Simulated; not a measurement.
# AlP (model cell, started as CsCl type), mode at q = (0, 0.25, -0.5) of 230.5i cm⁻¹, pattern of space group no. 67: energy from the parent against largest atomic shift, fitted and tested on a withheld row

System: AlP (model cell, started as CsCl type), mode at q = (0, 0.25, -0.5) of 230.5i cm⁻¹, pattern of space group no. 67, 4 Al and 4 P in the cell. Cell as run: a = 3.121, b = 6.242, c = 6.979 Å, angles 63.4, 90.0, 90.0°, 8 atoms. From the study “What AlP (model cell, started as CsCl type) distorts into”.

Method: DFT PBE, scalar-relativistic, plane waves, PAW. Settings shared by all rows: cutoff 420 eV, Methfessel-Paxton occupations, smearing width 0.15 eV. Each path keeps the symmetry of its pattern, so a lower phase may lie along a pattern not tried. The starting cell was built on a prototype and not taken from a measurement, so the phase need not exist.

The table, with one value held back:

```tsv
largest atomic shift (Å)	energy from the parent (meV/atom)
0	0.0
0.04	-2.0
0.08	-7.7
0.14	-20.7
0.22	?
0.32	-73.1
0.45	-106.2
0.6	-105.7
```

Q: Fit the rows given and predict the energy from the parent at largest atomic shift = 0.22 Å.

**Law.** Measured from the parent, where it is zero, the energy is expanded in even powers of the amplitude, as for a mode whose two signs are alike. In symbols, E = c2 u² + c4 u⁴ + c6 u⁶, with energy from the parent in meV/atom.

**Fit.** Least squares on 6 rows gives c2 = -986.427, c4 = 2770.29 and c6 = -2350.78.

```tsv
largest atomic shift (Å)	computed	fit	computed − fit
0.04	-2.0	-1.57	-0.43
0.08	-7.7	-6.20	-1.50
0.14	-20.7	-18.29	-2.41
0.32	-73.1	-74.49	1.39
0.45	-106.2	-105.67	-0.53
0.6	-105.7	-105.76	0.06
```

The quadratic term is negative, so the parent is unstable along this mode; the fit's minimum lies at u = 0.522 Å, 111 meV/atom down.

**Prediction.** At largest atomic shift = 0.22 Å the law predicts -41.52 meV/atom. The computed value is -42.5 meV/atom, 0.98 below the prediction (2.4 % of it). The row lies between fitted rows, so this is an interpolation. The miss is smaller than the rms residual of the fit, 1.32.

Measured cost of this study's runs, whether or not they are used above (PBE, AlP, cutoff 420 eV), all on 4 threads of Arm Neoverse V2, shared host:

| run | atoms | k-mesh | q-mesh | runs | wall time |
| --- | --- | --- | --- | --- | --- |
| SCF | 2 | 6×6×6 | – | 1 | 0.23 s |
| cell relaxation | 2 | 6×6×6 | – | 1 | 0.87 s |
| cell relaxation | 2 | 12×12×12 | – | 2 | 0.97 to 1.7 s each |
| DFPT phonons | 2 | 12×12×12 | – | 1 | 3 s |
| DFPT phonons | 2 | 12×12×12 | 4×4×4 | 1 | 71 s |
| SCF | 4 | 12×8×8 | – | 9 | 1.1 to 1.2 s each |
| cell relaxation | 4 | 12×8×8 | – | 1 | 65 s |
| cell relaxation | 4 | 6×6×4 | – | 1 | 3.2 s |
| DFPT phonons and Raman tensors | 4 | 6×6×4 | – | 1 | 1.9 min |
| SCF | 8 | 10×6×6 | – | 8 | 3 to 3.2 s each |

[Logs are printed without paths, hosts, clocks, repeated set-up lines and the standing remarks that a program may print on its own settings, such as how far it seeks lower states.]

[Hosts, paths, dates, database ids (printed as entryN), source tags and the programs' standing remarks are cut or masked in the printed files.]
